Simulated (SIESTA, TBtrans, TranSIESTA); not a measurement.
# Green-function transport: Mo chain with one bond drawn out by 1.4 Å, part 3 of 4

Wanted: T(E) and the current-voltage curve of Mo chain with one bond drawn out by 1.4 Å. The current runs along the third cell vector; the first and last atoms are layers of the leads.

SIESTA 5.4.2, TranSIESTA 5.4.2 and TBtrans 5.4.2; PBE, numerical atomic orbitals (DZP), PseudoDojo norm-conserving files converted to PSML; Green functions with half-infinite leads (the session's first sound run).

So far, transmission at the Fermi level: step 4 (transmission at zero bias, case first run) 1.17. Also open channels of the lead: step 4 6.00.

## 6. Transmission and current under bias, bias 0.25 V

This step: PBE, numerical atomic orbitals (DZP), PseudoDojo norm-conserving files converted to PSML; open system by non-equilibrium Green functions (TBtrans 5.4.2).

The transmission is formed anew from the Hamiltonian under bias, and the current is its integral weighted by the difference of the leads' Fermi functions.

The input, TBT.fdf:

```
TS.Voltage 0.25 eV
%block TBT.k
  1 0 0 0.0
  0 1 0 0.0
  0 0 1 0.0
%endblock TBT.k
%block TBT.Contour.line
  from -2.0125 eV to 2.0125 eV
  delta 0.025 eV
  method mid-rule
%endblock TBT.Contour.line
TBT.T.Bulk true
TBT.DOS.Gf true
TBT.T.Eig 3
TBT.Elecs.Eta 0.0001 eV
TBT.DOS.A true
TBT.Current.Orb true
%include DEV.fdf
```

Started as:

```
$ OMP_NUM_THREADS=1 mpirun -n 4 tbtrans TBT.fdf > main.tbt0.25.out
```

Log:

```text
[set-up: chosen lines alone; mixer, timer, moment and ruler lines and repeats of a warning are left out throughout]
                           *  WELCOME TO TBtrans  *
reinit: Reading from file TBT.fdf
reinit: System Label: DEV
tbt: Number of transport k-points = 1
tbt: Electronic temperature (reference)             =  300.0000 K
tbt: Voltage                                        =    0.2500 Volts
tbt:           >> Electrodes <<
tbt: >> Left
tbt:   Chemical shift                               =    0.125000 eV
tbt:   Electronic temperature                       =  300.000000 K
tbt:   Electrode self-energy imaginary Eta          =  0.1000E-03 eV
tbt: >> Right
tbt:   Chemical shift                               =   -0.125000 eV
tbt:   Electronic temperature                       =  300.000000 K
tbt:   Electrode self-energy imaginary Eta          =  0.1000E-03 eV
ts:              >> TBtrans contour <<
 Left principal cell is perfect!
 Right principal cell is perfect!
Region (4): [A]-device
  [ 5 -- 8 ]
  [ 1 -- 4 ]
  [ 5 -- 7 ]
  [ 9 -- 12 ]
  [ 6 -- 8 ]
Region (3): [TRI] device region
tbt: [memory] sum of electrode and sparse: 1.079 MB
tbt: Estimated file size of DEV.TBT.nc: 2.933 MB
[...]
Currents (ensure entire Fermi function window):
Left -> Right, V [V] / I [A]: 0.250000     V / 0.113053E-04 A
Left -> Right, V [V] / P [W]: 0.250000     V / -.140725E-05 W
```

Wall time 2.8 s (4 MPI ranks of Arm Neoverse V1, shared host); peak memory 0.19 GiB.

This step gave:

```yaml
transmission_at_the_fermi_level: 1.168
current: 2.26e-5 A, both spins
```

One spin; bias 0.25 V. Table of transmission by energy, zero at the mean Fermi level:

| energy (eV) | transmission |
| --- | --- |
| -2.000 | 0.222 |
| -1.900 | 0.242 |
| -1.800 | 0.268 |
| -1.700 | 0.306 |
| -1.600 | 0.403 |
| -1.500 | 0.475 |
| -1.400 | 0.683 |
| -1.300 | 0.784 |
| -1.200 | 0.847 |
| -1.100 | 0.896 |
| -1.000 | 0.937 |
| -0.900 | 0.973 |
| -0.800 | 1.00 |
| -0.700 | 1.03 |
| -0.600 | 1.06 |
| -0.500 | 1.09 |
| -0.400 | 1.11 |
| -0.300 | 1.13 |
| -0.200 | 1.15 |
| -0.100 | 1.16 |
| 0.000 | 1.17 |
| 0.100 | 1.18 |
| 0.200 | 1.18 |
| 0.300 | 1.19 |
| 0.400 | 1.19 |
| 0.500 | 1.20 |
| 0.600 | 1.21 |
| 0.700 | 1.22 |
| 0.800 | 1.22 |
| 0.900 | 1.23 |
| 1.000 | 1.24 |
| 1.100 | 1.25 |
| 1.200 | 1.26 |
| 1.300 | 1.26 |
| 1.400 | 1.27 |
| 1.500 | 1.28 |
| 1.600 | 1.29 |
| 1.700 | 1.30 |
| 1.800 | 1.29 |
| 1.900 | 1.25 |
| 2.000 | 1.02 |

The current is 22.6 μA for both spins, so I/V is 1.17 G0. TBtrans prints one spin, half of that. By hand: Landauer's sum over the window from -0.125 to 0.125 eV: T at five even points is 1.16, 1.16, 1.17, 1.17, 1.18, Simpson's rule gives a mean of 1.17, and I ≈ 77.48 µS × 1.17 × 0.25 V = 22.6 μA, with sharp Fermi edges.

## 7. Self-consistent junction under bias, bias 0.5 V

This step: PBE, numerical atomic orbitals (DZP), PseudoDojo norm-conserving files converted to PSML; open system by non-equilibrium Green functions (TranSIESTA 5.4.2).

The bias moves on to 0.5 V from the last converged density.

The input, DEV.fdf:

```
SystemLabel DEV
NumberOfAtoms 12
NumberOfSpecies 1
%block ChemicalSpeciesLabel
  1 42 Mo
%endblock ChemicalSpeciesLabel
LatticeConstant 1.0 Ang
%block LatticeVectors
  9.000000 0.000000 0.000000
  0.000000 9.000000 0.000000
  0.000000 0.000000 28.400000
%endblock LatticeVectors
AtomicCoordinatesFormat Ang
%block AtomicCoordinatesAndAtomicSpecies
  4.500000 4.500000 1.125000 1
  4.500000 4.500000 3.375000 1
  4.500000 4.500000 5.625000 1
  4.500000 4.500000 7.875000 1
  4.500000 4.500000 10.125000 1
  4.500000 4.500000 12.375000 1
  4.500000 4.500000 16.025000 1
  4.500000 4.500000 18.275000 1
  4.500000 4.500000 20.525000 1
  4.500000 4.500000 22.775000 1
  4.500000 4.500000 25.025000 1
  4.500000 4.500000 27.275000 1
%endblock AtomicCoordinatesAndAtomicSpecies
XC.Functional GGA
XC.Authors PBE
PAO.BasisSize DZP
PAO.EnergyShift 0.01 Ry
PAO.SplitNorm 0.15
Mesh.Cutoff 300 Ry
ElectronicTemperature 300 K
Spin non-polarized
MaxSCFIterations 120
SCF.MustConverge true
SCF.DM.Tolerance 0.002
SCF.H.Tolerance 0.03 eV
TS.SCF.DM.Tolerance 0.0001
TS.SCF.H.Tolerance 3.675e-04 Ry
SCF.Mixer.Method Pulay
SCF.Mixer.Weight 0.1
SCF.Mixer.History 4
WriteMullikenPop 1
%block kgrid.MonkhorstPack
  1 0 0 0.0
  0 1 0 0.0
  0 0 6 0.0
%endblock kgrid.MonkhorstPack
%block TS.Elecs
  Left
  Right
%endblock TS.Elecs
%block TS.Elec.Left
  HS ELEC.TSHS
  DM-init bulk
  chemical-potential Left
  semi-inf-direction -A3
  electrode-position 1
  bulk true
  Eta 0.0001 eV
  Out-of-core true
  tbt.Out-of-core false
%endblock TS.Elec.Left
%block TS.Elec.Right
  HS ELEC.TSHS
  DM-init bulk
  chemical-potential Right
  semi-inf-direction +A3
  electrode-position end -1
  bulk true
  Eta 0.0001 eV
  Out-of-core true
  tbt.Out-of-core false
%endblock TS.Elec.Right
%block TS.ChemPots
  Left
  Right
%endblock TS.ChemPots
%block TS.ChemPot.Left
  mu V/2
  contour.eq
    begin
      C-Left
      T-Left
    end
%endblock TS.ChemPot.Left
%block TS.Contour.C-Left
  part circle
  from -80.0 eV + V/2 to -10 kT + V/2
  points 40
  method g-legendre
%endblock TS.Contour.C-Left
%block TS.Contour.T-Left
  part tail
  from prev to inf
  points 10
  method g-fermi
%endblock TS.Contour.T-Left
%block TS.ChemPot.Right
  mu -V/2
  contour.eq
    begin
      C-Right
      T-Right
    end
%endblock TS.ChemPot.Right
%block TS.Contour.C-Right
  part circle
  from -80.0 eV - V/2 to -10 kT - V/2
  points 40
  method g-legendre
%endblock TS.Contour.C-Right
%block TS.Contour.T-Right
  part tail
  from prev to inf
  points 10
  method g-fermi
%endblock TS.Contour.T-Right
TS.Elecs.Neglect.Principal true
TS.Contours.Eq.Pole 2.5 eV
%block TS.Contours.nEq
  neq
%endblock TS.Contours.nEq
%block TS.Contour.nEq.neq
  part line
  from -|V|/2 - 5 kT to |V|/2 + 5 kT
  delta 0.02 eV
  method mid-rule
%endblock TS.Contour.nEq.neq
SaveElectrostaticPotential true
DM.UseSaveDM true
SolutionMethod transiesta
TS.Voltage 0.5 eV
TS.SCF.dQ.Converge false
TS.Contours.nEq.Eta 0.005 eV
```

Started as:

```
$ OMP_NUM_THREADS=1 mpirun -n 4 siesta DEV.fdf > main.scf0.5.out
```

Log:

```text
[...]
initatomlists: Number of atoms, orbitals, and projectors:     12   228   216
siesta: k-grid: Number of k-points = 4
ts: Voltage                                         =    0.5000 Volts
Attempting to read DM, EDM from TSDE file... Succeeded...
InitMesh: MESH = 96 x 96 x 300 = 2764800
[...]
iscf     Eharris(eV)        E_KS(eV)     FreeEng(eV)     dDmax    Ef(eV) dHmax(eV)
[...]
ts-scf:   19   -29626.333973   -29626.333314   -29626.333314  0.000176 -3.894209  0.002291
ts-q:    55.019    54.932     1.038    54.932     1.014  0.259E-02
[...]
ts-q:    55.019    54.932     1.038    54.932     1.014  0.237E-02
ts-scf:   22   -29626.328030   -29626.330514   -29626.330514  0.000081 -3.894209  0.001931
[...]
SCF Convergence by DM+H criterion
max |DM_out - DM_in|         :     0.0000814797
max |H_out - H_in|      (eV) :     0.0019307478
     Q(TS) - Q(dev)          :     0.0023658271
SCF cycle converged after 22 iterations
Total charge                  [Q]  :    168.00237
Excess charge                [dQ]  :  2.36583E-03
siesta:         Total =  -22877.040855
siesta:         Fermi =      -3.894209
dhscf: Vacuum level (max, mean) =    0.233871   -0.058573 eV
Job completed
```

It took 26 s on 4 MPI ranks; peak memory 1.1 GiB.

Electrostatic, mean over the points within 1.5 Å of the atoms' projections. Table of potential energy less that at 0 V, bias 0.5 V by z:

| z (Å) | potential energy less that at 0 V, bias 0.5 V (eV) |
| --- | --- |
| 0 | 0.25 |
| 1 | 0.246 |
| 2 | 0.241 |
| 3 | 0.237 |
| 4 | 0.234 |
| 5 | 0.233 |
| 6 | 0.235 |
| 7 | 0.245 |
| 8 | 0.257 |
| 9 | 0.222 |
| 10 | 0.229 |
| 11 | 0.154 |
| 12 | 0.243 |
| 13 | 0.186 |
| 14 | 0.00994 |
| 15 | -0.120 |
| 16 | -0.258 |
| 17 | -0.166 |
| 18 | -0.217 |
| 19 | -0.227 |
| 20 | -0.257 |
| 21 | -0.256 |
| 22 | -0.245 |
| 23 | -0.238 |
| 24 | -0.237 |
| 25 | -0.239 |
| 26 | -0.242 |
| 27 | -0.246 |
| 28 | -0.250 |

The open region is not held to a fixed charge; it ends 0.0024 electron over neutrality, which is small.

## 8. Transmission and current under bias, bias 0.5 V

This step: PBE, numerical atomic orbitals (DZP), PseudoDojo norm-conserving files converted to PSML; open system by non-equilibrium Green functions (TBtrans 5.4.2).

TBT.fdf, as its differences from that of step 6:

```diff
@@ -1,2 +1,2 @@
-TS.Voltage 0.25 eV
+TS.Voltage 0.5 eV
 %block TBT.k
```

Started as:

```
$ OMP_NUM_THREADS=1 mpirun -n 4 tbtrans TBT.fdf > main.tbt0.5.out
```

Log:

```text
[set-up: chosen lines alone; mixer, timer, moment and ruler lines and repeats of a warning are left out throughout]
                           *  WELCOME TO TBtrans  *
reinit: Reading from file TBT.fdf
reinit: System Label: DEV
tbt: Number of transport k-points = 1
tbt: Electronic temperature (reference)             =  300.0000 K
tbt: Voltage                                        =    0.5000 Volts
tbt:           >> Electrodes <<
tbt: >> Left
tbt:   Chemical shift                               =    0.250000 eV
tbt:   Electronic temperature                       =  300.000000 K
[...]
tbt:   Chemical shift                               =   -0.250000 eV
tbt:   Electronic temperature                       =  300.000000 K
tbt:   Electrode self-energy imaginary Eta          =  0.1000E-03 eV
ts:              >> TBtrans contour <<
 Left principal cell is perfect!
 Right principal cell is perfect!
Region (4): [A]-device
  [ 5 -- 8 ]
  [ 1 -- 4 ]
  [ 5 -- 7 ]
  [ 9 -- 12 ]
  [ 6 -- 8 ]
Region (3): [TRI] device region
tbt: [memory] sum of electrode and sparse: 1.079 MB
tbt: Estimated file size of DEV.TBT.nc: 2.933 MB
[...]
Currents (ensure entire Fermi function window):
Left -> Right, V [V] / I [A]: 0.500000     V / 0.224790E-04 A
Left -> Right, V [V] / P [W]: 0.500000     V / -.557517E-05 W
```

Run time: 2.8 s. Hardware: 4 MPI ranks; peak memory 0.19 GiB.

One spin; bias 0.5 V. The transmission by energy, zero at the mean Fermi level:

energy (eV), transmission and a bar from the least value:
```
   -2.000       0.22 
   -1.900       0.25 #
   -1.800       0.30 ##
   -1.700       0.36 ####
   -1.600       0.41 #####
   -1.500       0.46 #######
   -1.400       0.53 #########
   -1.300       0.74 ###############
   -1.200       0.87 ##################
   -1.100       0.91 ####################
   -1.000       0.95 #####################
   -0.900       0.98 #####################
   -0.800       1.01 ######################
   -0.700       1.03 #######################
   -0.600       1.05 ########################
   -0.500       1.08 ########################
   -0.400       1.10 #########################
   -0.300       1.12 ##########################
   -0.200       1.14 ##########################
   -0.100       1.15 ##########################
    0.000       1.16 ###########################
    0.100       1.17 ###########################
    0.200       1.18 ###########################
    0.300       1.19 ###########################
    0.400       1.19 ############################
    0.500       1.20 ############################
    0.600       1.21 ############################
    0.700       1.22 ############################
    0.800       1.22 ############################
    0.900       1.23 #############################
    1.000       1.24 #############################
    1.100       1.24 #############################
    1.200       1.25 #############################
    1.300       1.26 ##############################
    1.400       1.27 ##############################
    1.500       1.28 ##############################
    1.575       1.28 ##############################
    1.600       1.28 ##############################
    1.700       1.27 ##############################
    1.800       1.22 ############################
    1.900       1.02 #######################
    2.000       1.02 #######################
```

The current is 45.0 μA for both spins, so I/V is 1.16 G0. TBtrans prints one spin, half of that.

## 9. The open system under bias, bias 0.75 V

This step: PBE, numerical atomic orbitals (DZP), PseudoDojo norm-conserving files converted to PSML; open system by non-equilibrium Green functions (TranSIESTA 5.4.2).

The bias moves on to 0.75 V from the last converged density.

DEV.fdf, as its differences from that of step 7:

```diff
@@ -134,3 +134,3 @@
 SolutionMethod transiesta
-TS.Voltage 0.5 eV
+TS.Voltage 0.75 eV
 TS.SCF.dQ.Converge false
```

Started as:

```
$ OMP_NUM_THREADS=1 mpirun -n 4 siesta DEV.fdf > main.scf0.75.out
```

Log:

```text
[...]
initatomlists: Number of atoms, orbitals, and projectors:     12   228   216
siesta: k-grid: Number of k-points = 4
ts: Voltage                                         =    0.7500 Volts
Attempting to read DM, EDM from TSDE file... Succeeded...
InitMesh: MESH = 96 x 96 x 300 = 2764800
[...]
iscf     Eharris(eV)        E_KS(eV)     FreeEng(eV)     dDmax    Ef(eV) dHmax(eV)
[...]
ts-scf:   22   -29626.277165   -29626.280349   -29626.280349  0.000406 -3.894209  0.013382
ts-q:    55.022    54.932     1.042    54.932     1.005  0.618E-03
[...]
ts-q:    55.022    54.932     1.042    54.932     1.006  0.957E-03
ts-scf:   25   -29626.282498   -29626.280815   -29626.280815  0.000095 -3.894209  0.003352
[...]
SCF Convergence by DM+H criterion
max |DM_out - DM_in|         :     0.0000945150
max |H_out - H_in|      (eV) :     0.0033523064
     Q(TS) - Q(dev)          :     0.0009569296
SCF cycle converged after 25 iterations
Total charge                  [Q]  :    168.00096
Excess charge                [dQ]  :  9.56930E-04
siesta:         Total =  -22876.991156
siesta:         Fermi =      -3.894209
dhscf: Vacuum level (max, mean) =    0.358871   -0.061594 eV
Job completed
```

Wall time 29 s (4 MPI ranks); peak memory 1.1 GiB.

Electrostatic, mean over the points within 1.5 Å of the atoms' projections. Potential energy less that at 0 V, bias 0.75 V against z:

| z (Å) | potential energy less that at 0 V, bias 0.75 V (eV) |
| --- | --- |
| 0 | 0.375 |
| 1 | 0.368 |
| 2 | 0.362 |
| 3 | 0.355 |
| 4 | 0.350 |
| 5 | 0.348 |
| 6 | 0.351 |
| 7 | 0.365 |
| 8 | 0.384 |
| 9 | 0.331 |
| 10 | 0.345 |
| 11 | 0.228 |
| 12 | 0.361 |
| 13 | 0.273 |
| 14 | 0.00212 |
| 15 | -0.190 |
| 16 | -0.388 |
| 17 | -0.247 |
| 18 | -0.326 |
| 19 | -0.340 |
| 20 | -0.385 |
| 21 | -0.384 |
| 22 | -0.367 |
| 23 | -0.357 |
| 24 | -0.355 |
| 25 | -0.358 |
| 26 | -0.363 |
| 27 | -0.369 |
| 28 | -0.375 |

The open region is not held to a fixed charge; it ends 9.6e-4 electron over neutrality, which is small.

## 10. Transmission and current under bias, bias 0.75 V

This step: PBE, numerical atomic orbitals (DZP), PseudoDojo norm-conserving files converted to PSML; open system by non-equilibrium Green functions (TBtrans 5.4.2).

TBT.fdf, as its differences from that of step 8:

```diff
@@ -1,2 +1,2 @@
-TS.Voltage 0.5 eV
+TS.Voltage 0.75 eV
 %block TBT.k
```

Started as:

```
$ OMP_NUM_THREADS=1 mpirun -n 4 tbtrans TBT.fdf > main.tbt0.75.out
```

Log:

```text
[set-up: chosen lines alone; mixer, timer, moment and ruler lines and repeats of a warning are left out throughout]
                           *  WELCOME TO TBtrans  *
reinit: Reading from file TBT.fdf
reinit: System Label: DEV
tbt: Number of transport k-points = 1
tbt: Electronic temperature (reference)             =  300.0000 K
tbt: Voltage                                        =    0.7500 Volts
tbt:           >> Electrodes <<
tbt: >> Left
tbt:   Chemical shift                               =    0.375000 eV
tbt:   Electronic temperature                       =  300.000000 K
[...]
tbt:   Chemical shift                               =   -0.375000 eV
tbt:   Electronic temperature                       =  300.000000 K
tbt:   Electrode self-energy imaginary Eta          =  0.1000E-03 eV
ts:              >> TBtrans contour <<
 Left principal cell is perfect!
 Right principal cell is perfect!
Region (4): [A]-device
  [ 5 -- 8 ]
  [ 1 -- 4 ]
  [ 5 -- 7 ]
  [ 9 -- 12 ]
  [ 6 -- 8 ]
Region (3): [TRI] device region
tbt: [memory] sum of electrode and sparse: 1.079 MB
tbt: Estimated file size of DEV.TBT.nc: 2.933 MB
[...]
Currents (ensure entire Fermi function window):
Left -> Right, V [V] / I [A]: 0.750000     V / 0.334296E-04 A
Left -> Right, V [V] / P [W]: 0.750000     V / -.123617E-04 W
```

It took 2.9 s on 4 MPI ranks; peak memory 0.19 GiB.

One spin; bias 0.75 V. Transmission against energy, zero at the mean Fermi level:

| energy (eV) | transmission |
| --- | --- |
| -2.000 | 0.228 |
| -1.900 | 0.278 |
| -1.800 | 0.323 |
| -1.700 | 0.367 |
| -1.600 | 0.413 |
| -1.500 | 0.462 |
| -1.400 | 0.515 |
| -1.300 | 0.576 |
| -1.200 | 0.669 |
| -1.100 | 0.946 |
| -1.000 | 0.970 |
| -0.900 | 0.989 |
| -0.800 | 1.01 |
| -0.700 | 1.03 |
| -0.600 | 1.05 |
| -0.500 | 1.06 |
| -0.400 | 1.09 |
| -0.300 | 1.11 |
| -0.200 | 1.13 |
| -0.100 | 1.14 |
| 0.000 | 1.15 |
| 0.100 | 1.17 |
| 0.200 | 1.17 |
| 0.300 | 1.18 |
| 0.400 | 1.19 |
| 0.500 | 1.20 |
| 0.600 | 1.21 |
| 0.700 | 1.22 |
| 0.800 | 1.22 |
| 0.900 | 1.23 |
| 1.000 | 1.23 |
| 1.100 | 1.24 |
| 1.200 | 1.25 |
| 1.300 | 1.26 |
| 1.400 | 1.26 |
| 1.425 | 1.26 |
| 1.500 | 1.26 |
| 1.600 | 1.24 |
| 1.700 | 1.17 |
| 1.800 | 1.02 |
| 1.900 | 1.02 |
| 2.000 | 1.02 |

The current is 66.9 μA for both spins, so I/V is 1.15 G0. TBtrans prints one spin, half of that.

## 11. Transmission and current under bias, bias 1 V

The self-consistent run for this step, of the same form as before, is left out; it ended after 24 cycles with 0.0014 electron out of balance.

TBT.fdf, as its differences from that of step 10:

```diff
@@ -1,2 +1,2 @@
-TS.Voltage 0.75 eV
+TS.Voltage 1.0 eV
 %block TBT.k
```

Started as:

```
$ OMP_NUM_THREADS=1 mpirun -n 4 tbtrans TBT.fdf > main.tbt1.out
```

Log:

```text
[set-up: chosen lines alone; mixer, timer, moment and ruler lines and repeats of a warning are left out throughout]
                           *  WELCOME TO TBtrans  *
reinit: Reading from file TBT.fdf
reinit: System Label: DEV
tbt: Number of transport k-points = 1
tbt: Electronic temperature (reference)             =  300.0000 K
tbt: Voltage                                        =    1.0000 Volts
tbt:           >> Electrodes <<
tbt: >> Left
tbt:   Chemical shift                               =    0.500000 eV
tbt:   Electronic temperature                       =  300.000000 K
[...]
tbt:   Chemical shift                               =   -0.500000 eV
tbt:   Electronic temperature                       =  300.000000 K
tbt:   Electrode self-energy imaginary Eta          =  0.1000E-03 eV
ts:              >> TBtrans contour <<
 Left principal cell is perfect!
 Right principal cell is perfect!
Region (4): [A]-device
  [ 5 -- 8 ]
  [ 1 -- 4 ]
  [ 5 -- 7 ]
  [ 9 -- 12 ]
  [ 6 -- 8 ]
Region (3): [TRI] device region
tbt: [memory] sum of electrode and sparse: 1.079 MB
tbt: Estimated file size of DEV.TBT.nc: 2.933 MB
[...]
Currents (ensure entire Fermi function window):
Left -> Right, V [V] / I [A]:  1.00000     V / 0.440851E-04 A
Left -> Right, V [V] / P [W]:  1.00000     V / -.215620E-04 W
```

It took 2.8 s on 4 MPI ranks; peak memory 0.2 GiB.

One spin; bias 1 V. The transmission by energy, zero at the mean Fermi level:

| energy (eV) | transmission |
| --- | --- |
| -2.000 | 0.258 |
| -1.900 | 0.295 |
| -1.800 | 0.334 |
| -1.700 | 0.375 |
| -1.600 | 0.420 |
| -1.500 | 0.467 |
| -1.400 | 0.516 |
| -1.300 | 0.568 |
| -1.200 | 0.622 |
| -1.100 | 0.689 |
| -1.000 | 1.01 |
| -0.900 | 1.01 |
| -0.800 | 1.02 |
| -0.700 | 1.03 |
| -0.600 | 1.04 |
| -0.500 | 1.06 |
| -0.400 | 1.07 |
| -0.300 | 1.09 |
| -0.200 | 1.12 |
| -0.100 | 1.13 |
| 0.000 | 1.15 |
| 0.100 | 1.16 |
| 0.200 | 1.17 |
| 0.300 | 1.18 |
| 0.400 | 1.19 |
| 0.500 | 1.20 |
| 0.600 | 1.21 |
| 0.700 | 1.22 |
| 0.800 | 1.22 |
| 0.900 | 1.22 |
| 1.000 | 1.23 |
| 1.100 | 1.24 |
| 1.200 | 1.24 |
| 1.275 | 1.25 |
| 1.300 | 1.25 |
| 1.400 | 1.24 |
| 1.500 | 1.22 |
| 1.600 | 1.12 |
| 1.700 | 1.02 |
| 1.800 | 1.02 |
| 1.900 | 1.02 |
| 2.000 | 1.02 |

The current is 88.2 μA for both spins, so I/V is 1.14 G0. TBtrans prints one spin, half of that.

[end of part 3 of 4]

[Logs are printed without paths, hosts, clocks, repeated set-up lines and the standing remarks that a program may print on its own settings, such as how far it seeks lower states.]

[Hosts, paths, dates, database ids (printed as entryN), source tags and the programs' standing remarks are cut or masked in the printed files.]

[The hand estimate by Mott's formula is printed only where it lies within 25 % of the full integral.]
